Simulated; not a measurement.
# Σ11 (113) boundary in fcc Ni: structure and resistance

Wanted: what the Σ11 (113) boundary in fcc Ni costs an interconnect.

Program: an electronic-structure code. Level of theory: plane-wave DFT, LDA, PAW files, collinear spin; relaxation of a bicrystal slab with its lowest layers held; PAW set soft_1, in the first sound run; inputs show where later runs differ. Results are calculated unless marked as measured.

**1. The structure**

The cell holds 18 atoms: 18 Ni. Its edges and angles: a = 2.492 Å, b = 4.316 Å, c = 29.113 Å, α = 90.0°, β = 90.0°, γ = 73.2°. It derives from Ni. built on the (1 1 3) plane; 1 overlapping atoms removed and the grains opened by 0.05 Å. Vacuum lies along c.

**2. Relaxing the bicrystal**

The boundary is built by mirroring the lower grain in the boundary plane and removing any atoms that overlap. A thin bicrystal slab is relaxed first, with the lowest layers held and the upper grain free to shift and open.

input.yaml

```yaml
crystal:
  lattice:
    - [2.4918442969, 0.0, 0.0]
    - [1.2459221485, 4.1322562844, 0.0]
    - [0.0, 0.0, 29.1129416311]
  atoms:
    - { symbol: Ni, position: [0.9090909092, 0.1818181818, 0.1717449258], spin: 1.0 }
    - { symbol: Ni, position: [0.6363636364, 0.7272727273, 0.2082416149], spin: 1.0 }
    - { symbol: Ni, position: [0.3636363637, 0.2727272727, 0.2447383039], spin: 1.0 }
    - { symbol: Ni, position: [0.0909090909, 0.8181818182, 0.281234993], spin: 1.0 }
    - { symbol: Ni, position: [0.8181818182, 0.3636363636, 0.317731682], spin: 1.0 }
    - { symbol: Ni, position: [0.5454545455, 0.9090909091, 0.3542283711], spin: 1.0 }
    - { symbol: Ni, position: [0.2727272727, 0.4545454545, 0.3907250601], spin: 1.0 }
    - { symbol: Ni, position: [0.0, 0.0, 0.4272217492], spin: 1.0 }
    - { symbol: Ni, position: [0.2727272727, 0.4545454545, 0.4654358875], spin: 1.0 }
    - { symbol: Ni, position: [0.5454545455, 0.9090909091, 0.5019325766], spin: 1.0 }
    - { symbol: Ni, position: [0.8181818182, 0.3636363636, 0.5384292656], spin: 1.0 }
    - { symbol: Ni, position: [0.0909090909, 0.8181818182, 0.5749259547], spin: 1.0 }
    - { symbol: Ni, position: [0.3636363637, 0.2727272727, 0.6114226438], spin: 1.0 }
    - { symbol: Ni, position: [0.6363636364, 0.7272727273, 0.6479193328], spin: 1.0 }
    - { symbol: Ni, position: [0.9090909092, 0.1818181818, 0.6844160219], spin: 1.0 }
    - { symbol: Ni, position: [0.1818181819, 0.6363636364, 0.7209127109], spin: 1.0 }
    - { symbol: Ni, position: [0.4545454546, 0.0909090909, 0.7574094], spin: 1.0 }
    - { symbol: Ni, position: [0.7272727274, 0.5454545455, 0.7939060891], spin: 1.0 }
magnetization:
  spin_polarized: true
kpoints:
  mp_grid: { grid: [10, 10, 1] }
hamiltonian:
  xc: lda
  pseudopotentials: { kind: paw, paw: { folder: soft_1 }, xc_functional: pbe }
scf:
  occupations: { method: fermi_dirac, width: 0.1 }
relax:
  f_tol: 0.03
  max_steps: 80
  constraints: [{ sites: [0, 1, 2] }]
```

Started as:

```sh
> dft run input.yaml --threads 4 --pin off --max-ram 15360MiB --backend cpu --events-out ev --progress --plain --runs-dir out
```

Numbers of over 12 decimals in the logs are rounded to 6 here.

Log:

```text
Engine: dft, aarch64-unknown-linux-gnu
Pseudopotentials: kind: paw
Pseudopotential: Ni, paw, valence charge 18, recommended cutoff 420 eV (normal), soft_1/Ni.paw
Functional definition: SPW92
  exchange = slater_x
  correlation = pw_c
Crystal: 18 atoms, lattice volume = 299.774 Å³
Basis set: ecut = 420 eV, 5869 PW (Γ)
Bands: 206, of which v1, the nominal top of the filled ones, is band 162 counted from 1 (161 counted from 0)
Symmetry: 2 space group operations
Space group: Cm (ITA 8), of the structure as read, at distance tolerance 6.7e-5 Å
Magnetic group: BNS 8.32 (UNI 39), of the structure as read, at distance tolerance 6.7e-5 Å
k-points: 31 of 100 (time reversal used)
Non-local potential: Ni, projectors of the file, l = 0: 3, l = 1: 2, l = 2: 3, l = 3: 1
PAW form: soft (Blöchl's): semilocal exchange-correlation on the pseudo side does not see the compensation charge
PAW frozen core: Ni, regenerated for the run's functional, and the local potential with it (the file was generated under x = pbe(κ = 0.804, μ = 0.219515), c = pbe(β = 0.066725))
PAW one-centre angular grid: Ni, 590 points (default); XC on 64 Gauss nodes
Initial density: superposition of atomic densities (neutral atoms: chi_scale 0, normalization atom)
Starting moments: Σ|m| = 18 μB on 18 of 18 sites
Initial wavefunctions: pseudopotential atomic-orbital guess
Functional: x = slater, c = lda
SCF iter   1: F=—  HF=-103903.954258 eV  |F-HF|=—  |Δ(HF+E_count)|=         —  Δρ=4.57e-2 (↑3.30e-2 ↓4.57e-2)  dr2=2.51e1  dr2_m=2.94e-1  M=15.979 μB ∫|m|=16.841 μB  β_m=0.30  ethr=3.10e-3  ⟨swp⟩=7.0  Hψ=51683  notcnv=0  defer=620
Mixer restart at iter 1: flushing history
preconditioner: auto → LDOS  [metal: Δε(μ)=0.003 eV  Ē_g=8.353 eV  σ=0.100 eV  W_gap=0.01  n_scr=94 (ndim 8)  ℏωp=28.8 eV  f_vac=0.307  D(μ)=30.41/eV (n_scr^D=390)]
spin=Collinear: LDOS preconditioning applied to the charge; magnetization (m = ρ↑ − ρ↓) channel mixes plain (no charge-response kernel on spin).
SCF iter   2: F=—  HF=-103902.069253 eV  |F-HF|=—  |Δ(HF+E_count)|=    1.89e0  Δρ=1.64e-2 (↑1.41e-2 ↓1.64e-2)  dr2=2.36e0  dr2_m=9.97e-2  M=14.980 μB ∫|m|=16.065 μB  β_m=0.28  ethr=3.10e-3  ⟨swp⟩=2.1  Hψ=21176  notcnv=0  defer=1420
SCF iter   3: F=—  HF=-103907.054278 eV  |F-HF|=—  |Δ(HF+E_count)|=    4.99e0  Δρ=8.81e-3 (↑4.94e-3 ↓8.81e-3)  dr2=5.62e-1  dr2_m=8.34e-2  M=14.635 μB ∫|m|=15.781 μB  β_m=0.42  ethr=7.29e-4  ⟨swp⟩=2.8  Hψ=20990  notcnv=0  defer=1447
SCF iter   4: F=—  HF=-103913.196296 eV  |F-HF|=—  |Δ(HF+E_count)|=    6.14e0  Δρ=1.34e-2 (↑4.19e-3 ↓1.34e-2)  dr2=4.16e-1  dr2_m=1.51e-1  M=13.628 μB ∫|m|=14.956 μB  β_m=0.71  ethr=1.74e-4  ⟨swp⟩=3.0  Hψ=26315  notcnv=0  defer=1466
SCF iter   5: F=—  HF=-103915.909356 eV  |F-HF|=—  |Δ(HF+E_count)|=    2.71e0  Δρ=1.33e-2 (↑6.38e-3 ↓1.33e-2)  dr2=6.16e-1  dr2_m=1.32e-1  M=12.500 μB ∫|m|=13.868 μB  β_m=0.74  ethr=1.28e-4  ⟨swp⟩=2.1  Hψ=23583  notcnv=0  defer=1483
SCF iter   6: F=—  HF=-103916.051310 eV  |F-HF|=—  |Δ(HF+E_count)|=   1.42e-1  Δρ=7.93e-3 (↑7.93e-3 ↓4.75e-3)  dr2=2.14e-1  dr2_m=5.16e-2  M=11.706 μB ∫|m|=13.020 μB  β_m=0.83  ethr=1.28e-4  ⟨swp⟩=2.2  Hψ=24274  notcnv=0  defer=1510
SCF iter   7: F=—  HF=-103916.172993 eV  |F-HF|=—  |Δ(HF+E_count)|=         —  Δρ=8.68e-3 (↑8.17e-3 ↓8.68e-3)  dr2=6.66e-1  dr2_m=4.91e-3  M=11.287 μB ∫|m|=12.444 μB  β_m=0.83  ethr=6.59e-5  ⟨swp⟩=2.5  Hψ=24752  notcnv=0  defer=1514
SCF iter   8: F=—  HF=-103916.196260 eV  |F-HF|=—  |Δ(HF+E_count)|=   2.33e-2  Δρ=7.47e-3 (↑7.24e-3 ↓7.47e-3)  dr2=5.47e-1  dr2_m=5.48e-3  M=11.406 μB ∫|m|=12.540 μB  β_m=0.59  ethr=6.59e-5  ⟨swp⟩=2.9  Hψ=25573  notcnv=0  defer=1524
SCF iter   9: F=—  HF=-103916.085448 eV  |F-HF|=—  |Δ(HF+E_count)|=   1.11e-1  Δρ=3.40e-3 (↑2.79e-3 ↓3.40e-3)  dr2=9.78e-2  dr2_m=1.54e-3  M=11.406 μB ∫|m|=12.541 μB  β_m=0.50  ethr=6.59e-5  ⟨swp⟩=2.0  Hψ=20045  notcnv=0  defer=1521
SCF iter  10: F=—  HF=-103916.065138 eV  |F-HF|=—  |Δ(HF+E_count)|=   2.03e-2  Δρ=9.45e-4 (↑9.45e-4 ↓9.20e-4)  dr2=6.93e-3  dr2_m=7.40e-4  M=11.397 μB ∫|m|=12.531 μB  β_m=0.45  ethr=3.02e-5  ⟨swp⟩=2.2  Hψ=18403  notcnv=0  defer=1527
SCF iter  11: F=—  HF=-103916.059817 eV  |F-HF|=—  |Δ(HF+E_count)|=   5.32e-3  Δρ=6.50e-4 (↑2.95e-4 ↓6.50e-4)  dr2=1.63e-3  dr2_m=2.26e-4  M=11.335 μB ∫|m|=12.467 μB  β_m=0.50  ethr=2.14e-6  ⟨swp⟩=2.7  Hψ=24168  notcnv=0  defer=1529
SCF iter  12: F=—  HF=-103916.063920 eV  |F-HF|=—  |Δ(HF+E_count)|=   4.10e-3  Δρ=2.27e-4 (↑2.27e-4 ↓2.13e-4)  dr2=7.90e-5  dr2_m=1.26e-4  M=11.376 μB ∫|m|=12.504 μB  β_m=0.56  ethr=5.04e-7  ⟨swp⟩=2.9  Hψ=24440  notcnv=0  defer=1529
SCF iter  13: F=—  HF=-103916.063924 eV  |F-HF|=—  |Δ(HF+E_count)|=   3.46e-6  Δρ=1.35e-4 (↑9.98e-5 ↓1.35e-4)  dr2=1.17e-4  dr2_m=4.06e-6  M=11.370 μB ∫|m|=12.496 μB  β_m=0.49  ethr=2.44e-8  ⟨swp⟩=2.7  Hψ=23111  notcnv=0  defer=1530
SCF iter  14: F=—  HF=-103916.063922 eV  |F-HF|=—  |Δ(HF+E_count)|=   1.83e-6  Δρ=4.86e-5 (↑2.84e-5 ↓4.86e-5)  dr2=1.63e-5  dr2_m=1.83e-6  M=11.371 μB ∫|m|=12.496 μB  β_m=0.52  ethr=2.44e-8  ⟨swp⟩=2.0  Hψ=17750  notcnv=0  defer=1530
SCF iter  15: F=—  HF=-103916.063922 eV  |F-HF|=—  |Δ(HF+E_count)|=   2.84e-7  Δρ=3.59e-5 (↑1.95e-5 ↓3.59e-5)  dr2=2.41e-5  dr2_m=2.62e-7  M=11.371 μB ∫|m|=12.496 μB  β_m=0.47  ethr=5.02e-9  ⟨swp⟩=2.0  Hψ=18068  notcnv=0  defer=1529
iter 16 did not close the SCF: its close was put off for the exchange–correlation potential of the local minority spin (scf_convergence_deferred on its scf_iter line)
SCF iter  16: F=-103916.063909 eV  HF=-103916.063921 eV  |F-HF|=1.28e-5  |Δ(HF+E_count)|=   2.34e-7  Δρ=2.71e-5 (↑1.22e-5 ↓2.71e-5)  dr2=1.31e-5  dr2_m=1.78e-7  M=11.371 μB ∫|m|=12.495 μB  β_m=0.44  ethr=5.02e-9  ⟨swp⟩=2.7  Hψ=35347  notcnv=0
iter 17 did not close the SCF: its close was put off for an unfilled level that stood over its bar (scf_convergence_deferred on its scf_iter line)
SCF iter  17: F=-103916.063915 eV  HF=-103916.063921 eV  |F-HF|=6.29e-6  |Δ(HF+E_count)|=   9.34e-8  Δρ=1.56e-5 (↑4.74e-6 ↓1.56e-5)  dr2=6.40e-6  dr2_m=9.86e-8  M=11.371 μB ∫|m|=12.495 μB  β_m=0.50  ethr=4.04e-9  ⟨swp⟩=1.9  Hψ=31890  notcnv=0
iter 18 did not close the SCF: its close was put off for an unfilled level that stood over its bar (scf_convergence_deferred on its scf_iter line)
SCF iter  18: F=-103916.063919 eV  HF=-103916.063921 eV  |F-HF|=2.14e-6  |Δ(HF+E_count)|=   1.03e-8  Δρ=1.11e-5 (↑4.38e-6 ↓1.11e-5)  dr2=2.20e-6  dr2_m=3.80e-8  M=11.371 μB ∫|m|=12.495 μB  β_m=0.58  ethr=1.97e-9  ⟨swp⟩=1.0  Hψ=25796  notcnv=0
iter 19 did not close the SCF: its close was put off for an unfilled level that stood over its bar (scf_convergence_deferred on its scf_iter line)
[...]
SCF iter   3: F=—  HF=-103916.748243 eV  |F-HF|=—  |Δ(HF+E_count)|=   1.00e-3  Δρ=4.67e-4 (↑4.41e-4 ↓4.67e-4)  dr2=2.03e-4  dr2_m=4.59e-4  M=11.095 μB ∫|m|=12.128 μB  β_m=0.49  ethr=5.48e-6  ⟨swp⟩=1.4  Hψ=13955  notcnv=0  defer=1529
SCF iter   4: F=—  HF=-103916.748547 eV  |F-HF|=—  |Δ(HF+E_count)|=   3.04e-4  Δρ=1.91e-4 (↑1.37e-4 ↓1.91e-4)  dr2=4.16e-4  dr2_m=4.25e-5  M=11.094 μB ∫|m|=12.126 μB  β_m=0.53  ethr=6.28e-8  ⟨swp⟩=2.4  Hψ=24133  notcnv=0  defer=1527
SCF iter   5: F=—  HF=-103916.748577 eV  |F-HF|=—  |Δ(HF+E_count)|=   2.96e-5  Δρ=1.27e-4 (↑1.00e-4 ↓1.27e-4)  dr2=2.16e-4  dr2_m=7.11e-6  M=11.093 μB ∫|m|=12.125 μB  β_m=0.43  ethr=6.28e-8  ⟨swp⟩=2.0  Hψ=22091  notcnv=0  defer=1527
SCF iter   6: F=—  HF=-103916.748561 eV  |F-HF|=—  |Δ(HF+E_count)|=   1.58e-5  Δρ=4.28e-5 (↑4.28e-5 ↓3.89e-5)  dr2=4.98e-5  dr2_m=3.19e-6  M=11.092 μB ∫|m|=12.124 μB  β_m=0.43  ethr=6.28e-8  ⟨swp⟩=2.0  Hψ=17262  notcnv=0  defer=1527
SCF iter   7: F=—  HF=-103916.748564 eV  |F-HF|=—  |Δ(HF+E_count)|=   3.53e-6  Δρ=4.20e-5 (↑4.20e-5 ↓2.57e-5)  dr2=1.27e-5  dr2_m=2.11e-6  M=11.092 μB ∫|m|=12.123 μB  β_m=0.48  ethr=1.54e-8  ⟨swp⟩=2.0  Hψ=16677  notcnv=0  defer=1527
SCF iter   8: F=—  HF=-103916.748567 eV  |F-HF|=—  |Δ(HF+E_count)|=   3.07e-6  Δρ=2.35e-5 (↑1.60e-5 ↓2.35e-5)  dr2=5.65e-6  dr2_m=5.64e-7  M=11.091 μB ∫|m|=12.122 μB  β_m=0.45  ethr=3.91e-9  ⟨swp⟩=2.0  Hψ=18523  notcnv=0  defer=1527
SCF iter   9: F=—  HF=-103916.748567 eV  |F-HF|=—  |Δ(HF+E_count)|=   4.23e-7  Δρ=1.36e-5 (↑8.10e-6 ↓1.36e-5)  dr2=2.35e-6  dr2_m=7.87e-8  M=11.090 μB ∫|m|=12.121 μB  β_m=0.38  ethr=1.75e-9  ⟨swp⟩=2.1  Hψ=15956  notcnv=0  defer=1527
SCF iter  10: F=—  HF=-103916.748567 eV  |F-HF|=—  |Δ(HF+E_count)|=   4.86e-8  Δρ=5.78e-6 (↑4.23e-6 ↓5.78e-6)  dr2=1.04e-6  dr2_m=2.01e-8  M=11.090 μB ∫|m|=12.122 μB  β_m=0.34  ethr=7.25e-10  ⟨swp⟩=1.6  Hψ=13494  notcnv=0  defer=1527
SCF iter  11: F=—  HF=-103916.748567 eV  |F-HF|=—  |Δ(HF+E_count)|=   8.74e-8  Δρ=2.07e-6 (↑1.67e-6 ↓2.07e-6)  dr2=2.11e-8  dr2_m=8.27e-9  M=11.090 μB ∫|m|=12.122 μB  β_m=0.44  ethr=3.21e-10  ⟨swp⟩=1.7  Hψ=14378  notcnv=0  defer=1527
SCF iter  12: F=—  HF=-103916.748567 eV  |F-HF|=—  |Δ(HF+E_count)|=   2.39e-8  Δρ=1.75e-6 (↑1.75e-6 ↓1.35e-6)  dr2=1.22e-8  dr2_m=4.95e-9  M=11.090 μB ∫|m|=12.122 μB  β_m=0.51  ethr=6.50e-12  ⟨swp⟩=2.9  Hψ=25113  notcnv=0  defer=1527
SCF iter  13: F=—  HF=-103916.748567 eV  |F-HF|=—  |Δ(HF+E_count)|=   1.74e-8  Δρ=5.00e-6 (↑8.72e-7 ↓5.00e-6)  dr2=7.64e-7  dr2_m=1.53e-8  M=11.090 μB ∫|m|=12.122 μB  β_m=0.55  ethr=3.76e-12  ⟨swp⟩=2.4  Hψ=22492  notcnv=0  defer=1527
SCF iter  14: F=—  HF=-103916.748567 eV  |F-HF|=—  |Δ(HF+E_count)|=   3.46e-9  Δρ=8.63e-7 (↑6.50e-7 ↓8.63e-7)  dr2=1.79e-8  dr2_m=2.91e-10  M=11.090 μB ∫|m|=12.122 μB  β_m=0.51  ethr=3.76e-12  ⟨swp⟩=2.4  Hψ=20913  notcnv=0  defer=1527
SCF iter  15: F=—  HF=-103916.748567 eV  |F-HF|=—  |Δ(HF+E_count)|=   4.64e-9  Δρ=5.02e-6 (↑1.09e-6 ↓5.02e-6)  dr2=2.68e-7  dr2_m=1.12e-8  M=11.090 μB ∫|m|=12.122 μB  β_m=0.46  ethr=3.76e-12  ⟨swp⟩=2.4  Hψ=20967  notcnv=0  defer=1527
SCF iter  16: F=—  HF=-103916.748567 eV  |F-HF|=—  |Δ(HF+E_count)|=   2.63e-9  Δρ=2.11e-6 (↑2.91e-7 ↓2.11e-6)  dr2=1.26e-7  dr2_m=2.42e-9  M=11.090 μB ∫|m|=12.122 μB  β_m=0.38  ethr=3.76e-12  ⟨swp⟩=2.4  Hψ=19067  notcnv=0  defer=1527
SCF iter  17: F=-103916.748567 eV  HF=-103916.748567 eV  |F-HF|=8.88e-8  |Δ(HF+E_count)|=   1.38e-9  Δρ=1.96e-6 (↑3.63e-7 ↓1.96e-6)  dr2=9.00e-8  dr2_m=1.78e-9  M=11.090 μB ∫|m|=12.122 μB  ethr=3.76e-12  ⟨swp⟩=2.6  Hψ=23563  notcnv=0
SCF 8 converged in 17 iterations: F = -103916.748567 eV  dr2 = 9.00e-8
relax step   8: F+E_penalty+E_count = -103916.74856698 eV  Δ(F+E_penalty+E_count) = -7.393e-4 eV  max|allowed force component| = 7.565e-3 eV/Å  Δτ_max = 0.0306 Å  (17 SCF iters, accepted)
SCF converged after 17 iterations
Magnetization: 11.0904 μB (167.5452 up, 156.4548 down)
Absolute magnetization: 12.1354 μB (∫|ρ↑−ρ↓|, with the PAW one-centre terms)
Spin contamination: 0.0852 ħ² per cell (⟨S²⟩ above its minimum at these occupations)
Per-site moments (μB) at R_I (Å): [(0.755497, 1.027886), (0.688846, 0.998376), (0.626521, 0.979037), (0.629597, 0.998376), (0.623127, 0.976970), (0.622254, 0.998179), (0.639052, 0.932088), (0.605629, 1.003065), (0.640701, 0.932088), (0.610306, 0.995660), (0.612682, 0.979005), (0.599107, 0.989907), (0.627933, 0.989279), (0.618251, 0.983169), (0.634502, 0.992586), (0.615726, 0.956530), (0.667301, 0.974556), (0.729310, 0.956530)]
Free energy (F): -103916.748567 eV
Harris-Foulkes:  -103916.748567 eV  (|F-HF|=8.88e-8)
Internal energy: -103915.733666 eV  (E = F + TS)
E sigma→0 (E₀):  -103916.241117 eV
Entropy (-TS):   -1.014901 eV (-56.383 meV/atom)
Fermi energy:    9.700420 eV
--- Per-component energies (eV) ---
  E_band       = -7783.103328
  E_kinetic    = 6128.434434
  E_local      = -671615.159794  (includes V_loc(G=0)·N_el)
  E_nonlocal   = -2008.168163
  E_hartree    = 336553.870435
  E_xc         = -2018.813117
  E_vxc        = -2618.665528  (∫ρ·V_xc dr)
  E_paw        = -28622.918073  (= ΣΔE_a)
  E_vpaw       = -10777.414456  (= ΣTr[D̂ρ^β])
  E_aug_tail   = 0.016062  (compensation charges beyond the density's cutoff)
  E_ewald      = 257659.190369
  E_core_change = 7.814182  (= ΣΔE_core)
  E_smearing   = -1.014901  (= −TS)
  E_closure    = -0.000000  (closes the sum)
  Σ components = -103916.748567   (vs F -103916.748567, Δ=0.00e0)
--- Forces (eV/Å), atoms counted from 1 ---
  atom   1  Ni    -0.00000000    -0.08194474     1.34072449
  atom   2  Ni     0.00000000     0.00410635    -0.32995572
  atom   3  Ni     0.00000000     0.08195023    -1.00651991
  atom   4  Ni     0.00000000     0.00008810     0.00175563
  atom   5  Ni    -0.00000000    -0.00022342    -0.00155283
  atom   6  Ni     0.00000000     0.00011151    -0.00235702
  atom   7  Ni     0.00000000     0.00257072    -0.00250577
  atom   8  Ni     0.00000000     0.00142187    -0.00169385
  atom   9  Ni    -0.00000000    -0.00129090    -0.00075477
  atom  10  Ni     0.00000000     0.00141167    -0.00348517
  atom  11  Ni    -0.00000000    -0.00045625    -0.00180224
  atom  12  Ni    -0.00000000    -0.00049393    -0.00240627
  atom  13  Ni    -0.00000000    -0.00040855     0.00115758
  atom  14  Ni    -0.00000000    -0.00218716     0.00311220
  atom  15  Ni    -0.00000000    -0.00110182     0.00157395
  atom  16  Ni    -0.00000000    -0.00756458     0.00709872
  atom  17  Ni     0.00000000     0.00314655    -0.00191999
  atom  18  Ni     0.00000000     0.00085508    -0.00046838
  max |Σ_I F_I| component: 9.26e-6 eV/Å
--- Relaxed structure (8 steps of the walk, 8 accepted, 0 SCFs on fresh bases) ---
  F+E_penalty+E_count = -103916.74856698 eV   max|allowed force component| = 7.565e-3 eV/Å
  atoms:
    - { symbol: Ni, position: [0.909091, 0.1818181818, 0.171745] }
    - { symbol: Ni, position: [0.636364, 0.7272727273, 0.208242] }
    - { symbol: Ni, position: [0.363636, 0.2727272727, 0.244738] }
    - { symbol: Ni, position: [0.088325, 0.823351, 0.278198] }
    - { symbol: Ni, position: [0.812228, 0.375545, 0.312575] }
    - { symbol: Ni, position: [0.534772, 0.930457, 0.348037] }
    - { symbol: Ni, position: [0.258950, 0.482101, 0.380088] }
    - { symbol: Ni, position: [-0.014977, 0.029953, 0.418497] }
    - { symbol: Ni, position: [0.259135, 0.481729, 0.457703] }
    - { symbol: Ni, position: [0.534310, 0.931381, 0.488848] }
    - { symbol: Ni, position: [0.813157, 0.373686, 0.525372] }
    - { symbol: Ni, position: [0.088238, 0.823525, 0.558188] }
    - { symbol: Ni, position: [0.365981, 0.268037, 0.594145] }
    - { symbol: Ni, position: [0.641280, 0.717440, 0.627010] }
    - { symbol: Ni, position: [0.919229, 0.161542, 0.663221] }
    - { symbol: Ni, position: [0.192493, 0.615014, 0.695271] }
    - { symbol: Ni, position: [0.476886, 0.046228, 0.733165] }
    - { symbol: Ni, position: [0.753424, 0.493152, 0.760183] }
```

It took 39 min on 4 threads of Arm Neoverse V1, shared host; peak memory 3.2 GiB; 2.5 h of CPU time.

Step by step:

```tsv
step	energy less that of the first step (eV)	largest force component (eV/Å)
1	0.0000	1.3954
2	-0.2671	0.9640
3	-0.4468	0.2471
4	-0.5739	0.1649
5	-0.6519	0.0760
6	-0.6839	0.0172
7	-0.6839	0.0173
8	-0.6846	0.0076
```

Forces are held to the 2 operations that the run works with; a distortion that breaks them can't arise in this run.

The atoms that moved most (Å):

```tsv
atom	dx	dy	dz	length
Ni18	0.000	-0.216	-0.982	1.005
Ni16	0.000	-0.088	-0.747	0.752
Ni17	0.000	-0.185	-0.706	0.730
Ni15	0.000	-0.084	-0.617	0.623
Ni14	0.000	-0.041	-0.609	0.610
Ni13	0.000	-0.019	-0.503	0.503
Ni12	0.000	0.022	-0.487	0.488
Ni10	0.000	0.092	-0.381	0.392
```

The relaxed structure:

```cif
data_structure
_symmetry_space_group_name_H-M 'P 1'
_symmetry_Int_Tables_number 1
_cell_length_a 2.4918
_cell_length_b 4.3160
_cell_length_c 29.1129
_cell_angle_alpha 90.000
_cell_angle_beta 90.000
_cell_angle_gamma 73.221
_cell_volume 299.77
loop_
_atom_site_label
_atom_site_type_symbol
_atom_site_fract_x
_atom_site_fract_y
_atom_site_fract_z
_atom_site_occupancy
Ni1 Ni 0.90909 0.18182 0.17174 1
Ni2 Ni 0.63636 0.72727 0.20824 1
Ni3 Ni 0.36364 0.27273 0.24474 1
Ni4 Ni 0.08832 0.82335 0.27820 1
Ni5 Ni 0.81223 0.37554 0.31257 1
Ni6 Ni 0.53477 0.93046 0.34804 1
Ni7 Ni 0.25895 0.48210 0.38009 1
Ni8 Ni 0.98502 0.02995 0.41850 1
Ni9 Ni 0.25914 0.48173 0.45770 1
Ni10 Ni 0.53431 0.93138 0.48885 1
Ni11 Ni 0.81316 0.37369 0.52537 1
Ni12 Ni 0.08824 0.82352 0.55819 1
Ni13 Ni 0.36598 0.26804 0.59414 1
Ni14 Ni 0.64128 0.71744 0.62701 1
Ni15 Ni 0.91923 0.16154 0.66322 1
Ni16 Ni 0.19249 0.61501 0.69527 1
Ni17 Ni 0.47689 0.04623 0.73317 1
Ni18 Ni 0.75342 0.49315 0.76018 1
```

Numbers from this step:

```yaml
free_energy: -103916.7486 eV
energy_at_zero_smearing: -103916.2411 eV
fermi_energy: 9.700 eV
magnetization: 11.09 μB
absolute_magnetization: 12.14 μB
```

The largest force component on a free atom ends at 0.0076 eV/Å, under the tolerance of 0.03, after 8 steps.

(Part 1 of 3 ends here.)

[Logs are printed without paths, hosts, clocks, repeated set-up lines and the standing remarks that a program may print on its own settings, such as how far it seeks lower states.]

[Hosts, paths, dates, database ids (printed as entryN), source tags and the programs' standing remarks are cut or masked in the printed files.]
